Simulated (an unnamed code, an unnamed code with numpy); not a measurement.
## Si (4H polytype, cell built by hand): Seebeck coefficient, 300 K against p-type doping, fitted and tested on a withheld row

This is not the structure that Si takes at ambient pressure and room temperature (diamond type); it is a model or a phase of other conditions.

System: Si (4H polytype, cell built by hand), 8 Si in the cell, space group P6_3/mmc. Cell as run: a = 3.840, b = 3.840, c = 12.622 Å, angles 90.0, 90.0, 120.0°, 8 atoms. From the study “Si (4H polytype, cell built by hand): band edges, effective masses and transport”.

Method: DFT r2SCAN, scalar-relativistic, plane waves, PAW; PAW set soft_1 (unnamed code). Settings shared by all rows: cutoff 500 eV. Semilocal functionals usually give gaps that are too small, and light masses that are too light along with them. The cell was built by hand with ideal stacking and relaxed free-standing, without a substrate.

Boltzmann transport in rigid bands with a constant relaxation time, without phonon drag. Mean of the diagonal.

Computed values, one withheld:

| p-type doping (cm⁻³) | Seebeck coefficient, 300 K (μV/K) |
| --- | --- |
| 1.000e17 | 671.3 |
| 1.000e18 | 473.0 |
| 3.000e18 | ? |
| 1.000e19 | 276.1 |
| 3.000e19 | 185.2 |
| 1.000e20 | 98.8 |
| 3.000e20 | 51.8 |
| 1.000e21 | 27.8 |

Choose a law, fit it, and give the withheld Seebeck coefficient, 300 K (p-type doping = 3.000e18 cm⁻³).

**Law.** For a non-degenerate semiconductor the Seebeck coefficient moves by (k/e) ln 10 = 198 μV/K for each decade of carriers, a straight line in log10 n. Only rows with |S| over 200 μV/K (a picked bound, near the onset of degeneracy) and past any maximum of |S| are used. In symbols, S = c0 + c1 log10 n, with Seebeck coefficient, 300 K in μV/K.

**Fit.** Least squares on 3 rows: the means are 18 for log10 n and 473.467 for the value; the sums about the means are Sxx = 2 and Sxy = -395.2. So c1 = Sxy/Sxx = -197.6 and c0 = 473.467 − c1 × 18 = 4030.27.

| p-type doping (cm⁻³) | log10 n | computed | fit | computed − fit |
| --- | --- | --- | --- | --- |
| 1.000e17 | 17 | 671.3 | 671.07 | 0.23 |
| 1.000e18 | 18 | 473.0 | 473.47 | -0.47 |
| 1.000e19 | 19 | 276.1 | 275.87 | 0.23 |

The slope is -198 μV/K a decade, 100 % of the non-degenerate 198.

**Prediction.** At p-type doping = 3.000e18 cm⁻³, log10 n = 18.477, so the law predicts 379.21 μV/K. The computed value is 378.7 μV/K, 0.51 below the prediction (0.1 % of it). The row lies between fitted rows, so this is an interpolation.

Measured cost of this study's runs, whether or not they are used above (unnamed code, r2SCAN, Si, 8 atoms, cutoff 500 eV), all on 4 threads of Intel Xeon at 2.50GHz (Skylake/Cascade Lake), shared host:

| run | k-mesh | dense mesh | runs | wall time |
| --- | --- | --- | --- | --- |
| SCF | 6×6×2 | – | 1 | 8.1 s |
| cell relaxation | 9×9×2 | – | 2 | 28 to 59 s each |
| SCF, dense-mesh levels and bands, from a saved state | 9×9×2 | 18×18×4 | 1 | 42 s |
| SCF and states at listed k-points, from a saved state | 9×9×2 | – | 3 | 13 to 49 s each |

Each time is that of one step. Some steps read the files of earlier runs, which need not all be listed here.

[Hosts, paths, dates, database ids (printed as entryN), source tags and the programs' standing remarks are cut or masked in the printed files.]
